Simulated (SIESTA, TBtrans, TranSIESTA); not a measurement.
# Green-function transport: In chain with CO on top of one atom, part 3 of 3

Wanted: T(E) and the current-voltage curve of In chain with CO on top of one atom. The current runs along the third cell vector; the first and last atoms are layers of the leads.

SIESTA 5.4.2, TranSIESTA 5.4.2 and TBtrans 5.4.2; PBEsol, numerical atomic orbitals (DZP), PseudoDojo norm-conserving files converted to PSML; Green functions with half-infinite leads (the session's first sound run).

So far, transmission at the Fermi level: step 4 (transmission at zero bias) 1.86; step 11 (bias 0.7 V) 0.897; step 14 (case bias reversed, bias -0.1 V) 1.87; step 15 (case bias reversed, bias -0.2 V) 1.91; step 17 (case bias reversed, bias -0.4 V) 0.892.

## Step 20: The electrode run with other settings

This step: PBEsol, numerical atomic orbitals (DZP), PseudoDojo norm-conserving files converted to PSML; periodic bulk run (SIESTA 5.4.2).

System of this step: principal layer of the lead. The cell holds 3 atoms: 3 In. Cell: a = 9.000 Å, b = 9.000 Å, c = 8.142 Å, α = 90.0°, β = 90.0°, γ = 90.0°. Vacuum lies along a and b. The structure's axis is c.

ELEC.fdf

```
SystemLabel ELEC
NumberOfAtoms 3
NumberOfSpecies 3
%block ChemicalSpeciesLabel
  1 49 In
  2 6 C
  3 8 O
%endblock ChemicalSpeciesLabel
LatticeConstant 1.0 Ang
%block LatticeVectors
  9.000000 0.000000 0.000000
  0.000000 9.000000 0.000000
  0.000000 0.000000 8.142000
%endblock LatticeVectors
AtomicCoordinatesFormat Ang
%block AtomicCoordinatesAndAtomicSpecies
  4.500000 4.500000 1.475000 1
  4.500000 4.500000 4.425000 1
  4.500000 4.500000 7.375000 1
%endblock AtomicCoordinatesAndAtomicSpecies
XC.Functional GGA
XC.Authors PBEsol
PAO.BasisSize DZP
PAO.EnergyShift 0.01 Ry
PAO.SplitNorm 0.15
Mesh.Cutoff 300 Ry
ElectronicTemperature 300 K
Spin non-polarized
MaxSCFIterations 100
SCF.MustConverge true
SCF.DM.Tolerance 0.0001
SCF.H.Tolerance 0.001 eV
SCF.Mixer.Method Pulay
SCF.Mixer.Weight 0.1
SCF.Mixer.History 10
WriteMullikenPop 1
%block kgrid.MonkhorstPack
  1 0 0 0.0
  0 1 0 0.0
  0 0 34 0.0
%endblock kgrid.MonkhorstPack
Diag.ParallelOverK true
TS.HS.Save true
TS.DE.Save true
```

On the command line:

```
> OMP_NUM_THREADS=1 mpirun -n 4 siesta ELEC.fdf > main.v0.lead.out
```

It took 5 s on 4 MPI ranks of Arm Neoverse V2, shared host; peak memory 0.84 GiB.

The run finished. A setting was moved off its sound value on purpose, so it serves as a test and not as the result.

The fault put into the input: an electrode period that doesn't match its atoms (period = 8.142).

The electrode cell no longer repeats the junction's end layers, so its self-energy belongs to another crystal; the period must be that of the atoms.

## Step 21: The junction at zero bias, case period 8.142 Å

This step: PBEsol, numerical atomic orbitals (DZP), PseudoDojo norm-conserving files converted to PSML; open system by non-equilibrium Green functions (TranSIESTA 5.4.2).

System of this step: In chain with CO on top of one atom. The cell holds 13 atoms: 11 In, 1 C and 1 O. Cell: a = 9.000 Å, b = 9.000 Å, c = 32.450 Å, α = 90.0°, β = 90.0°, γ = 90.0°. Regions: left electrode layer, 3 atoms (3 In); scattering region, 7 atoms (5 In, 1 C and 1 O); right electrode layer, 3 atoms (3 In). Vacuum lies along a and b. The structure's axis is c.

Changed here: period 8.142 Å.

DEV.fdf

```
SystemLabel DEV
NumberOfAtoms 13
NumberOfSpecies 3
%block ChemicalSpeciesLabel
  1 49 In
  2 6 C
  3 8 O
%endblock ChemicalSpeciesLabel
LatticeConstant 1.0 Ang
%block LatticeVectors
  9.000000 0.000000 0.000000
  0.000000 9.000000 0.000000
  0.000000 0.000000 32.450000
%endblock LatticeVectors
AtomicCoordinatesFormat Ang
%block AtomicCoordinatesAndAtomicSpecies
  4.500000 4.500000 1.475000 1
  4.500000 4.500000 4.425000 1
  4.500000 4.500000 7.375000 1
  4.500000 4.500000 10.325000 1
  4.500000 4.500000 13.275000 1
  4.500000 4.500000 16.225000 1
  6.445700 4.500000 16.225000 2
  7.605700 4.500000 16.225000 3
  4.500000 4.500000 19.175000 1
  4.500000 4.500000 22.125000 1
  4.500000 4.500000 25.075000 1
  4.500000 4.500000 28.025000 1
  4.500000 4.500000 30.975000 1
%endblock AtomicCoordinatesAndAtomicSpecies
XC.Functional GGA
XC.Authors PBEsol
PAO.BasisSize DZP
PAO.EnergyShift 0.01 Ry
PAO.SplitNorm 0.15
Mesh.Cutoff 300 Ry
ElectronicTemperature 300 K
Spin non-polarized
MaxSCFIterations 100
SCF.MustConverge true
SCF.DM.Tolerance 0.002
SCF.H.Tolerance 0.03 eV
TS.SCF.DM.Tolerance 0.0001
TS.SCF.H.Tolerance 2.205e-04 Ry
SCF.Mixer.Method Pulay
SCF.Mixer.Weight 0.1
SCF.Mixer.History 10
WriteMullikenPop 1
%block kgrid.MonkhorstPack
  1 0 0 0.0
  0 1 0 0.0
  0 0 5 0.0
%endblock kgrid.MonkhorstPack
%block TS.Elecs
  Left
  Right
%endblock TS.Elecs
%block TS.Elec.Left
  HS ELEC.TSHS
  DM-init bulk
  chemical-potential Left
  semi-inf-direction -A3
  electrode-position 1
  bulk true
  Eta 0.0001 eV
  Out-of-core true
  tbt.Out-of-core false
%endblock TS.Elec.Left
%block TS.Elec.Right
  HS ELEC.TSHS
  DM-init bulk
  chemical-potential Right
  semi-inf-direction +A3
  electrode-position end -1
  bulk true
  Eta 0.0001 eV
  Out-of-core true
  tbt.Out-of-core false
%endblock TS.Elec.Right
%block TS.ChemPots
  Left
  Right
%endblock TS.ChemPots
%block TS.ChemPot.Left
  mu V/2
  contour.eq
    begin
      C-Left
      T-Left
    end
%endblock TS.ChemPot.Left
%block TS.Contour.C-Left
  part circle
  from -40.0 eV + V/2 to -10 kT + V/2
  points 25
  method g-legendre
%endblock TS.Contour.C-Left
%block TS.Contour.T-Left
  part tail
  from prev to inf
  points 10
  method g-fermi
%endblock TS.Contour.T-Left
%block TS.ChemPot.Right
  mu -V/2
  contour.eq
    begin
      C-Right
      T-Right
    end
%endblock TS.ChemPot.Right
%block TS.Contour.C-Right
  part circle
  from -40.0 eV - V/2 to -10 kT - V/2
  points 25
  method g-legendre
%endblock TS.Contour.C-Right
%block TS.Contour.T-Right
  part tail
  from prev to inf
  points 10
  method g-fermi
%endblock TS.Contour.T-Right
TS.Elecs.Neglect.Principal true
TS.Contours.Eq.Pole 2.5 eV
%block TS.Contours.nEq
  neq
%endblock TS.Contours.nEq
%block TS.Contour.nEq.neq
  part line
  from -|V|/2 - 5 kT to |V|/2 + 5 kT
  delta 0.02 eV
  method mid-rule
%endblock TS.Contour.nEq.neq
SaveElectrostaticPotential true
DM.UseSaveDM true
SolutionMethod transiesta
TS.Voltage 0 eV
TS.SCF.dQ.Converge false
TS.Contours.nEq.Eta 0.005 eV
```

On the command line:

```
> OMP_NUM_THREADS=1 mpirun -n 4 siesta DEV.fdf > main.v0.scf0.out
```

The job ended after 63 s (4 MPI ranks; peak memory 1.4 GiB).

The run finished; it serves as a test, and its numbers are not taken as the result.

The two runs compared:

```csv
quantity,this run,sound run,difference
excess charge of the open region (e),-1.65,-0.00102,-1.65
```

One result that differs is the excess charge of the open region, -1.65 e against -0.00102 e.

## Step 22: T(E) at 0 V, case period 8.142 Å

This step: PBEsol, numerical atomic orbitals (DZP), PseudoDojo norm-conserving files converted to PSML; open system by non-equilibrium Green functions (TBtrans 5.4.2).

TBT.fdf

```
TS.Voltage 0 eV
%block TBT.k
  1 0 0 0.0
  0 1 0 0.0
  0 0 1 0.0
%endblock TBT.k
%block TBT.Contour.line
  from -2.0125 eV to 2.0125 eV
  delta 0.025 eV
  method mid-rule
%endblock TBT.Contour.line
TBT.T.Bulk true
TBT.DOS.Gf true
TBT.T.Eig 3
TBT.Elecs.Eta 0.0001 eV
TBT.DOS.A true
TBT.Current.Orb true
%include DEV.fdf
```

On the command line:

```
> OMP_NUM_THREADS=1 mpirun -n 4 tbtrans TBT.fdf > main.v0.tbt0.out
```

Wall time 1.4 s (4 MPI ranks); peak memory 0.22 GiB.

The run finished; it serves as a test, and its numbers are not taken as the result.

The two runs compared:

```csv
quantity,this run,sound run,difference
transmission at the Fermi level,1.6143,1.8641,-0.250
open channels of the lead,2.9984,2.9979,5.0e-4
conductance (G₀),1.6372,1.8406,-0.203
thermopower (μV/K),-6.8814,-5.3954,-1.49
```

One result that differs is the thermopower, -6.88 μV/K against -5.40 μV/K.

## Step 23: What came out

| Property | Result |
| --- | --- |
| conductance, first run | 1.84 G₀ |
| current at 0.7 V, first run | 51.0 μA |
| current at -0.4 V, bias reversed | -36.1 μA |

In words: The junction conducts 1.84 G0 at zero bias and carries 51.0 μA at 0.7 V. At ±0.4 V the two polarities carry the same current, as the symmetry of the junction demands. The junction passes 61 % of what the lead's channels allow. At 0.7 V the self-consistent current is 0.61 times what the zero-bias transmission gives. Under bias the potential overshoots the leads' levels inside the junction. The geometry stands as built, unrelaxed; at zero bias the first case bears forces up to 4.2 eV/Å on atoms away from the electrode layers. The leads are evenly spaced chains of single atoms, an idealisation: real ones can dimerise or buckle, and some carry moments. Of the session's 27 records, 7 are not shown: repeated electrode runs and relaxations, cycles of the same form as earlier ones, some side tests of settings, or summaries that rest on unsound runs.

[Logs are printed without paths, hosts, clocks, repeated set-up lines and the standing remarks that a program may print on its own settings, such as how far it seeks lower states.]

[Hosts, paths, dates, database ids (printed as entryN), source tags and the programs' standing remarks are cut or masked in the printed files.]
